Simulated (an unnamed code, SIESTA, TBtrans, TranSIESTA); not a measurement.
**Transport through two V(100) faces with their outer planes 3.9 Å apart**

Which level of theory is enough for the transmission of two V(100) faces with their outer planes 3.9 Å apart? The current runs along the third cell vector; the first and last atoms are layers of the leads.

Calculated with SIESTA 5.4.2, TranSIESTA 5.4.2, TBtrans 5.4.2 and the unnamed code; PBE, numerical atomic orbitals (DZP), PseudoDojo norm-conserving files converted to PSML; other levels are named step by step, in the first sound run; inputs show where later runs differ.

## (1) The structure

The cell holds 16 atoms: 16 V. Cell: a = 2.990 Å, b = 2.990 Å, c = 26.325 Å, α = 90.0°, β = 90.0°, γ = 90.0°. Regions: left electrode layer, 6 atoms (6 V); scattering region, 4 atoms (4 V); right electrode layer, 6 atoms (6 V). The structure's axis is c.

Coordinates:

```xyz
16
Lattice="2.9900 0.0000 0.0000 0.0000 2.9900 0.0000 0.0000 0.0000 26.3250" Properties=species:S:1:pos:R:3 pbc="T T T"
V     0.0000    0.0000    0.7475
V     1.4950    1.4950    2.2425
V     0.0000    0.0000    3.7375
V     1.4950    1.4950    5.2325
V     0.0000    0.0000    6.7275
V     1.4950    1.4950    8.2225
V     0.0000    0.0000    9.7175
V     1.4950    1.4950   11.2125
V     0.0000    0.0000   15.1125
V     1.4950    1.4950   16.6075
V     0.0000    0.0000   18.1025
V     1.4950    1.4950   19.5975
V     0.0000    0.0000   21.0925
V     1.4950    1.4950   22.5875
V     0.0000    0.0000   24.0825
V     1.4950    1.4950   25.5775
```

## (2) The electrode

The half-infinite leads enter through self-energies, which come from the Hamiltonian of one bulk principal layer. This run also gives the lead's Fermi level, to which the junction is matched.

Input file ELEC.fdf:

```
SystemLabel ELEC
NumberOfAtoms 6
NumberOfSpecies 1
%block ChemicalSpeciesLabel
  1 23 V
%endblock ChemicalSpeciesLabel
LatticeConstant 1.0 Ang
%block LatticeVectors
  2.990000 0.000000 0.000000
  0.000000 2.990000 0.000000
  0.000000 0.000000 8.970000
%endblock LatticeVectors
AtomicCoordinatesFormat Ang
%block AtomicCoordinatesAndAtomicSpecies
  0.000000 0.000000 0.747500 1
  1.495000 1.495000 2.242500 1
  0.000000 0.000000 3.737500 1
  1.495000 1.495000 5.232500 1
  0.000000 0.000000 6.727500 1
  1.495000 1.495000 8.222500 1
%endblock AtomicCoordinatesAndAtomicSpecies
XC.Functional GGA
XC.Authors PBE
PAO.BasisSize DZP
PAO.EnergyShift 0.01 Ry
PAO.SplitNorm 0.15
Mesh.Cutoff 300 Ry
ElectronicTemperature 300 K
Spin non-polarized
MaxSCFIterations 200
SCF.MustConverge true
SCF.DM.Tolerance 0.0001
SCF.H.Tolerance 0.001 eV
SCF.Mixer.Method Pulay
SCF.Mixer.Weight 0.05
SCF.Mixer.History 10
WriteMullikenPop 1
%block kgrid.MonkhorstPack
  10 0 0 0.0
  0 10 0 0.0
  0 0 12 0.0
%endblock kgrid.MonkhorstPack
Diag.ParallelOverK true
TS.HS.Save true
TS.DE.Save true
```

The run is started by

```sh
$ OMP_NUM_THREADS=1 mpirun -n 4 siesta ELEC.fdf > dzp.lead.out
```

The program printed:

```text
[set-up: chosen lines alone; mixer, timer, moment and ruler lines and repeats of a warning are left out throughout]
                           *  WELCOME TO SIESTA  *
reinit: Reading from file ELEC.fdf
reinit: System Label: ELEC
Semicore shell(s) with  8 electrons included in the valence for V
%block PAO.Basis                 # Define Basis set
# WARNING: This information might be incomplete!
V                     5                    # Species label, number of l-shells
 n=3   0   1                         # n, l, Nzeta
   2.705
   1.000
 n=4   0   2                         # n, l, Nzeta
   7.341      5.463
   1.000      1.000
 n=3   1   1                         # n, l, Nzeta
   3.021
   1.000
 n=4   1   1                         # n, l, Nzeta
   7.341
   1.000
 n=3   2   2                         # n, l, Nzeta
   4.839      3.154
   1.000      1.000
%endblock PAO.Basis
siesta: System type = bulk
initatomlists: Number of atoms, orbitals, and projectors:      6   114   108
redata: Spin configuration                          = none
redata: Mesh Cutoff                                 =   300.0000 Ry
redata: Max. number of SCF Iter                     =      200
Total number of electrons:    78.000000
siesta: k-grid: Number of k-points = 660
Attempting to read DM from file... Failed...
InitMesh: MESH = 32 x 32 x 96 = 98304
InitMesh: Mesh cutoff (required, used) =   300.000   316.563 Ry
[...]
iscf     Eharris(eV)        E_KS(eV)     FreeEng(eV)     dDmax    Ef(eV) dHmax(eV)
   scf:    1   -11959.954221   -12036.269662   -12036.288496  1.303926 -5.269869  7.594590
   scf:    2   -12040.574528   -12038.461755   -12038.480502  0.026254 -5.426381  6.708131
   scf:    3   -12049.135492   -12046.202257   -12046.229291  0.187961 -6.685976  0.128820
   scf:    4   -12046.207005   -12046.207842   -12046.234335  0.006885 -6.641544  0.111483
   scf:    5   -12046.210424   -12046.209485   -12046.236016  0.011800 -6.669120  0.005118
   scf:    6   -12046.209676   -12046.209600   -12046.236062  0.001304 -6.667695  0.010358
   scf:    7   -12046.209608   -12046.209605   -12046.236071  0.000427 -6.670722  0.003247
   scf:    8   -12046.209603   -12046.209604   -12046.236072  0.000055 -6.671208  0.001816
mix: Pulay -- inversion failed, > SVD [rank/size] 4 / 7
   scf:    9   -12046.209602   -12046.209603   -12046.236072  0.000043 -6.671038  0.001996
   scf:   10   -12046.209603   -12046.209603   -12046.236072  0.000005 -6.671009  0.002040
   scf:   11   -12046.209603   -12046.209603   -12046.236072  0.000004 -6.671048  0.001904
   scf:   12   -12046.209600   -12046.209601   -12046.236072  0.000051 -6.671483  0.000661
SCF Convergence by DM+H criterion
max |DM_out - DM_in|         :     0.0000505548
max |H_out - H_in|      (eV) :     0.0006611444
SCF cycle converged after 12 iterations
[...]
siesta: E_KS(eV) =           -12046.2096
[...]
Max    0.000007    constrained
[...]
siesta: Final energy (eV):
siesta:  Band Struct. =   -2677.864011
siesta:       Kinetic =    4985.186605
siesta:       Hartree =    2337.883292
siesta:         Edftu =       0.000000
siesta:       Eso     =       0.000000
siesta:    Ext. field =       0.000000
siesta:         Exch. =   -1753.593905
siesta:         Corr. =    -116.062088
siesta:     Bulk bias =       0.000000
siesta:   Exch.-corr. =   -1869.655993
siesta:  Ion-electron =  -10451.703647
siesta:       Ion-ion =   -7047.919859
siesta:       Ekinion =       0.000000
siesta: D3 dispersion =       0.000000
siesta:         Total =  -12046.209601
siesta:         Fermi =      -6.671483
[...]
WARNING: BASIS_ENTHALPY and BASIS_HARRIS_ENTHALPY files are deprecated. They will be removed in future releases.
[...]
Mulliken Atomic Populations:
Atom #   charge [q] valence [e]  Species
     1     0.000001   12.999999  V
     2     0.000001   12.999999  V
     3     0.000001   12.999999  V
     4    -0.000001   13.000001  V
     5    -0.000001   13.000001  V
     6    -0.000001   13.000001  V
--------------------
 Total    -0.000000
[...]
Job completed
Job completed
```

The job ended after 27 s (4 MPI ranks of AMD EPYC 9R14 (Zen 4), shared host; peak memory 0.77 GiB).

Numbers from this step:

```
free energy                                    : -12046.2361 eV
Fermi energy                                   : -6.671 eV
orbitals                                       : 114
largest coupling past the next principal layer : 0 eV
```

SIESTA lists orbital radii in bohr. The longest on the lead's atoms, 7.34 bohr, is 3.88 Å, so two such orbitals overlap up to 7.77 Å; the nearest atoms of layers two apart are 10.68 Å apart. The projectors of the pseudopotentials let the Hamiltonian reach a little farther than the overlap.

The open system couples each principal layer to its neighbours alone. The stored Hamiltonian has no element past the next layer.

## (3) Self-consistent junction, 0 V, case PBE, DZP

This step: PBE, numerical atomic orbitals (DZP), PseudoDojo norm-conserving files converted to PSML; open system by non-equilibrium Green functions (TranSIESTA 5.4.2).

Now the junction itself. A periodic cycle gives a start, then the density is found from Green functions with open boundaries, summed on a complex contour that starts below the deepest valence shell.

Input file DEV.fdf:

```
SystemLabel DEV
NumberOfAtoms 16
NumberOfSpecies 1
%block ChemicalSpeciesLabel
  1 23 V
%endblock ChemicalSpeciesLabel
LatticeConstant 1.0 Ang
%block LatticeVectors
  2.990000 0.000000 0.000000
  0.000000 2.990000 0.000000
  0.000000 0.000000 26.325000
%endblock LatticeVectors
AtomicCoordinatesFormat Ang
%block AtomicCoordinatesAndAtomicSpecies
  0.000000 0.000000 0.747500 1
  1.495000 1.495000 2.242500 1
  0.000000 0.000000 3.737500 1
  1.495000 1.495000 5.232500 1
  0.000000 0.000000 6.727500 1
  1.495000 1.495000 8.222500 1
  0.000000 0.000000 9.717500 1
  1.495000 1.495000 11.212500 1
  0.000000 0.000000 15.112500 1
  1.495000 1.495000 16.607500 1
  0.000000 0.000000 18.102500 1
  1.495000 1.495000 19.597500 1
  0.000000 0.000000 21.092500 1
  1.495000 1.495000 22.587500 1
  0.000000 0.000000 24.082500 1
  1.495000 1.495000 25.577500 1
%endblock AtomicCoordinatesAndAtomicSpecies
XC.Functional GGA
XC.Authors PBE
PAO.BasisSize DZP
PAO.EnergyShift 0.01 Ry
PAO.SplitNorm 0.15
Mesh.Cutoff 300 Ry
ElectronicTemperature 300 K
Spin non-polarized
MaxSCFIterations 200
SCF.MustConverge true
SCF.DM.Tolerance 0.002
SCF.H.Tolerance 0.03 eV
TS.SCF.DM.Tolerance 0.0001
TS.SCF.H.Tolerance 2.205e-04 Ry
SCF.Mixer.Method Pulay
SCF.Mixer.Weight 0.05
SCF.Mixer.History 10
WriteMullikenPop 1
%block kgrid.MonkhorstPack
  10 0 0 0.0
  0 10 0 0.0
  0 0 2 0.0
%endblock kgrid.MonkhorstPack
%block TS.Elecs
  Left
  Right
%endblock TS.Elecs
%block TS.Elec.Left
  HS ELEC.TSHS
  DM-init bulk
  chemical-potential Left
  semi-inf-direction -A3
  electrode-position 1
  bulk true
  Eta 0.0001 eV
  Out-of-core true
  tbt.Out-of-core false
%endblock TS.Elec.Left
%block TS.Elec.Right
  HS ELEC.TSHS
  DM-init bulk
  chemical-potential Right
  semi-inf-direction +A3
  electrode-position end -1
  bulk true
  Eta 0.0001 eV
  Out-of-core true
  tbt.Out-of-core false
%endblock TS.Elec.Right
%block TS.ChemPots
  Left
  Right
%endblock TS.ChemPots
%block TS.ChemPot.Left
  mu V/2
  contour.eq
    begin
      C-Left
      T-Left
    end
%endblock TS.ChemPot.Left
%block TS.Contour.C-Left
  part circle
  from -90.0 eV + V/2 to -10 kT + V/2
  points 40
  method g-legendre
%endblock TS.Contour.C-Left
%block TS.Contour.T-Left
  part tail
  from prev to inf
  points 10
  method g-fermi
%endblock TS.Contour.T-Left
%block TS.ChemPot.Right
  mu -V/2
  contour.eq
    begin
      C-Right
      T-Right
    end
%endblock TS.ChemPot.Right
%block TS.Contour.C-Right
  part circle
  from -90.0 eV - V/2 to -10 kT - V/2
  points 40
  method g-legendre
%endblock TS.Contour.C-Right
%block TS.Contour.T-Right
  part tail
  from prev to inf
  points 10
  method g-fermi
%endblock TS.Contour.T-Right
TS.Elecs.Neglect.Principal true
TS.Contours.Eq.Pole 2.5 eV
%block TS.Contours.nEq
  neq
%endblock TS.Contours.nEq
%block TS.Contour.nEq.neq
  part line
  from -|V|/2 - 5 kT to |V|/2 + 5 kT
  delta 0.02 eV
  method mid-rule
%endblock TS.Contour.nEq.neq
Diag.ParallelOverK true
SaveElectrostaticPotential true
DM.UseSaveDM true
SolutionMethod transiesta
TS.Voltage 0 eV
TS.SCF.dQ.Converge false
TS.Contours.nEq.Eta 0.005 eV
```

The run is started by

```sh
$ OMP_NUM_THREADS=1 mpirun -n 4 siesta DEV.fdf > dzp.scf0.out
```

The program printed:

```text
[set-up: chosen lines alone; mixer, timer, moment and ruler lines and repeats of a warning are left out throughout]
                           *  WELCOME TO SIESTA  *
reinit: Reading from file DEV.fdf
reinit: System Label: DEV
Semicore shell(s) with  8 electrons included in the valence for V
# WARNING: This information might be incomplete!
siesta: System type = bulk
initatomlists: Number of atoms, orbitals, and projectors:     16   304   288
redata: Spin configuration                          = none
redata: Mesh Cutoff                                 =   300.0000 Ry
redata: Max. number of SCF Iter                     =      200
Total number of electrons:   208.000000
siesta: k-grid: Number of k-points = 116
Electrode: Left has very few k-points in the semi-infinite direction, at least 20 is recommended.
ts: Voltage                                         =    0.0000 Volts
ts: Electronic temperature                          =  300.000000 K
ts: Solution method                                 =    BTD
ts:           >> Electrodes <<
ts: >> Left
ts:   Semi-infinite direction for electrode         = negative wrt. E3
ts:   Chemical shift                                =    0.000000 eV
ts:   Electronic temperature                        =  300.000000 K
ts:   Bulk H, S in electrode region                 =    T
ts: >> Right
ts:   Semi-infinite direction for electrode         = positive wrt. E3
ts:   Chemical shift                                =    0.000000 eV
ts:   Electronic temperature                        =  300.000000 K
ts:   Bulk H, S in electrode region                 =    T
ts:            >> Residual contour <<
ts:    Number of poles                              =   16
ts:          >> Equilibrium contour <<
 Left principal cell is perfect!
 Right principal cell is perfect!
Attempting to read DM, EDM from TSDE file... Failed...
Attempting to read DM from file... Failed...
transiesta: Initialization run using siesta
InitMesh: MESH = 32 x 32 x 288 = 294912
InitMesh: Mesh cutoff (required, used) =   300.000   316.563 Ry
[...]
iscf     Eharris(eV)        E_KS(eV)     FreeEng(eV)     dDmax    Ef(eV) dHmax(eV)
   scf:    1   -31096.143120   -31825.688914   -31825.725470  1.293747 -5.054084225.794728
   scf:    2    50905.917914    -6023.865462    -6023.913639  2.047772 -9.324123**********
   scf:    3   -35827.423913   -31756.043434   -31756.113712  1.919279 -5.323588190.793123
   scf:    4   -31793.682839   -32061.066859   -32061.106627  0.662685 -5.408560 93.668482
   scf:    5   -32119.160965   -32104.650034   -32104.685870  0.101225 -5.610695 21.045155
   scf:    6   -32102.816031   -32106.820208   -32106.859937  0.069317 -5.866285 13.664835
   scf:    7   -32100.587736   -32114.721838   -32114.782456  0.176245 -6.646875 18.823303
   scf:    8   -32048.354918   -32102.296890   -32102.366999  0.172018 -6.822619 48.312873
   scf:    9   -32111.754366   -32119.521892   -32119.585874  0.138584 -6.817392 13.930548
   scf:   10   -32120.549964   -32120.318876   -32120.383041  0.015292 -6.826773  5.017692
   scf:   11   -32088.379655   -32110.102644   -32110.169933  0.075549 -6.867755 44.508351
   scf:   12   -32123.936070   -32119.483797   -32119.548508  0.053735 -6.841724 13.357687
   scf:   13   -32120.540336   -32120.492529   -32120.556441  0.026819 -6.841728  0.325292
   scf:   14   -32120.365525   -32120.447867   -32120.511932  0.006858 -6.839658  2.644079
   scf:   15   -32120.493351   -32120.493886   -32120.557814  0.007148 -6.843004  0.185594
   scf:   16   -32120.494786   -32120.494359   -32120.558298  0.001106 -6.843168  0.226138
   scf:   17   -32120.494888   -32120.495520   -32120.559578  0.006142 -6.848728  0.343704
   scf:   18   -32120.497046   -32120.496698   -32120.560788  0.003091 -6.849955  0.076566
   scf:   19   -32120.496691   -32120.496740   -32120.560836  0.001183 -6.851225  0.134495
   scf:   20   -32120.496446   -32120.496622   -32120.560718  0.000490 -6.852510  0.228701
   scf:   21   -32120.496664   -32120.496646   -32120.560744  0.000134 -6.852787  0.219858
   scf:   22   -32120.496940   -32120.496808   -32120.560926  0.002388 -6.856566  0.156523
   scf:   23   -32120.496939   -32120.496923   -32120.561055  0.000988 -6.857607  0.018367
SCF Convergence by DM+H criterion
max |DM_out - DM_in|         :     0.0009881184
max |H_out - H_in|      (eV) :     0.0183668979
SCF cycle converged after 23 iterations
[...]
*  WELCOME TO TRANSIESTA  *
[...]
transiesta: Initializing bulk DM in electrodes.
[...]
transiesta: Charge distribution, target =    208.00000
Total charge                  [Q]  :    208.04650
Device                        [D]  :     50.70711
Left                          [E1] :    76.73082
Left                 / device [C1] :     1.30429
Right                         [E2] :    76.73082
Right                / device [C2] :     1.30429
Other                         [O]  :      1.26918
Excess charge                [dQ]  :  4.65044E-02
ts-q:         D        E1        C1        E2        C2         dQ
[... further lines left out ...]
ts-q:    50.654    76.731     1.305    76.731     1.309 -0.178E-02
ts-scf:   14   -42256.518782   -42256.796864   -42256.796864  0.003281 -6.857607  0.204280
ts-q:    50.642    76.731     1.306    76.731     1.302 -0.196E-01
ts-scf:   15   -42256.157772   -42256.487006   -42256.487006  0.002709 -6.857607  0.646526
ts-q:    50.648    76.731     1.308    76.731     1.309 -0.442E-02
ts-scf:   16   -42257.004032   -42256.741306   -42256.741306  0.001932 -6.857607  0.147263
ts-q:    50.654    76.731     1.307    76.731     1.307 -0.433E-03
ts-scf:   17   -42256.782800   -42256.760994   -42256.760994  0.001774 -6.857607  0.045237
ts-q:    50.653    76.731     1.308    76.731     1.308 -0.803E-03
ts-scf:   18   -42256.784584   -42256.772903   -42256.772903  0.000522 -6.857607  0.016480
ts-q:    50.652    76.731     1.308    76.731     1.308 -0.122E-02
ts-scf:   19   -42256.800258   -42256.786709   -42256.786709  0.000837 -6.857607  0.007916
ts-q:    50.651    76.731     1.308    76.731     1.309 -0.830E-03
ts-scf:   20   -42256.796620   -42256.791548   -42256.791548  0.000512 -6.857607  0.014166
ts-q:    50.652    76.731     1.308    76.731     1.308 -0.736E-03
ts-scf:   21   -42256.780178   -42256.785835   -42256.785835  0.000097 -6.857607  0.014429
ts-q:    50.651    76.731     1.308    76.731     1.308 -0.132E-02
ts-scf:   22   -42256.764262   -42256.775227   -42256.775227  0.000204 -6.857607  0.002170
ts-q:    50.652    76.731     1.308    76.731     1.308 -0.129E-02
ts-scf:   23   -42256.790924   -42256.783065   -42256.783065  0.000354 -6.857607  0.001336
ts-q:    50.652    76.731     1.308    76.731     1.308 -0.133E-02
ts-scf:   24   -42256.785200   -42256.784146   -42256.784146  0.000310 -6.857607  0.000683
ts-q:    50.652    76.731     1.308    76.731     1.308 -0.132E-02
ts-scf:   25   -42256.785445   -42256.784791   -42256.784791  0.000073 -6.857607  0.000581
SCF Convergence by DM+H criterion
max |DM_out - DM_in|         :     0.0000732221
max |H_out - H_in|      (eV) :     0.0005811479
     Q(TS) - Q(dev)          :    -0.0013178868
SCF cycle converged after 25 iterations
[...]
siesta: E_KS(eV) =           -32121.5604
[...]
Max    0.780874    constrained
[...]
Max    0.649103    constrained
[...]
transiesta: Charge distribution, target =    208.00000
Total charge                  [Q]  :    207.99868
Device                        [D]  :     50.65155
Left                          [E1] :    76.73082
Left                 / device [C1] :     1.30815
Right                         [E2] :    76.73082
Right                / device [C2] :     1.30816
Other                         [O]  :      1.26918
Excess charge                [dQ]  : -1.31789E-03
[...]
siesta: Final energy (eV):
siesta:  Band Struct. =   -7196.040811
siesta:       Kinetic =   13287.618392
siesta:       Hartree =   14156.174257
siesta:         Edftu =       0.000000
siesta:       Eso     =       0.000000
siesta:    Ext. field =       0.000000
siesta:         Exch. =   -4671.908664
siesta:         Corr. =    -308.214611
siesta:     Bulk bias =       0.000000
siesta:   Exch.-corr. =   -4980.123276
siesta:  Ion-electron =  -43771.311309
siesta:       Ion-ion =  -10813.918462
siesta:       Ekinion =       0.000000
siesta: D3 dispersion =       0.000000
siesta:         Total =  -32121.560398
ts:         E-dN  =       0.000000
ts:     Band Stru =   -1827.537149
ts:       Kinetic =    3331.459263
ts:      Ion-elec =  -43950.376573
ts:         Total =  -42256.784791
siesta:         Fermi =      -6.857607
siesta: Atomic forces (eV/Ang):
siesta:      1    0.000000    0.000000    0.021818
siesta:      2    0.000000    0.000000    0.001237
siesta:      3    0.000000   -0.000000   -0.020510
siesta:      4    0.000000   -0.000000   -0.004370
siesta:      5    0.000000   -0.000001   -0.062696
siesta:      6   -0.000000    0.000001    0.780874
siesta:      7   -0.000000   -0.000000    0.314748
siesta:      8   -0.000000    0.000000   -0.649103
siesta:      9   -0.000000    0.000000    0.649002
siesta:     10   -0.000000   -0.000000   -0.314766
siesta:     11   -0.000000    0.000001   -0.780869
siesta:     12    0.000000   -0.000001    0.062655
siesta:     13    0.000000   -0.000000    0.004389
siesta:     14    0.000000   -0.000000    0.020542
siesta:     15    0.000000    0.000000   -0.001192
siesta:     16   -0.000000   -0.000000   -0.021758
siesta: ----------------------------------------
siesta:    Tot    0.000000   -0.000000    0.000000
[...]
WARNING: BASIS_ENTHALPY and BASIS_HARRIS_ENTHALPY files are deprecated. They will be removed in future releases.
[...]
Mulliken Atomic Populations:
Atom #   charge [q] valence [e]  Species
     1     0.000001   12.999999  V
     2     0.000001   12.999999  V
     3     0.000014   12.999986  V
     4     0.000256   12.999744  V
     5    -0.001350   13.001350  V
     6    -0.018405   13.018405  V
     7    -0.122862   13.122862  V
     8     0.143008   12.856992  V
     9     0.143013   12.856987  V
    10    -0.122868   13.122868  V
    11    -0.018407   13.018407  V
    12    -0.001351   13.001351  V
    13     0.000257   12.999743  V
    14     0.000013   12.999987  V
    15    -0.000001   13.000001  V
    16    -0.000001   13.000001  V
--------------------
 Total     0.001318
[...]
Job completed
Job completed
```

Wall time 4.9 min (4 MPI ranks); peak memory 1 GiB.

This step gave:

```yaml
orbitals: 304
excess_charge_of_the_open_region: -0.00132 e
```

The open region is not held to a fixed charge; it ends 0.0013 electron under neutrality, which is small.

[end of part 1 of 4]

[Logs are printed without paths, hosts, clocks, repeated set-up lines and the standing remarks that a program may print on its own settings, such as how far it seeks lower states.]

[Hosts, paths, dates, database ids (printed as entryN), source tags and the programs' standing remarks are cut or masked in the printed files.]

[The hand estimate by Mott's formula is printed only where it lies within 25 % of the full integral.]
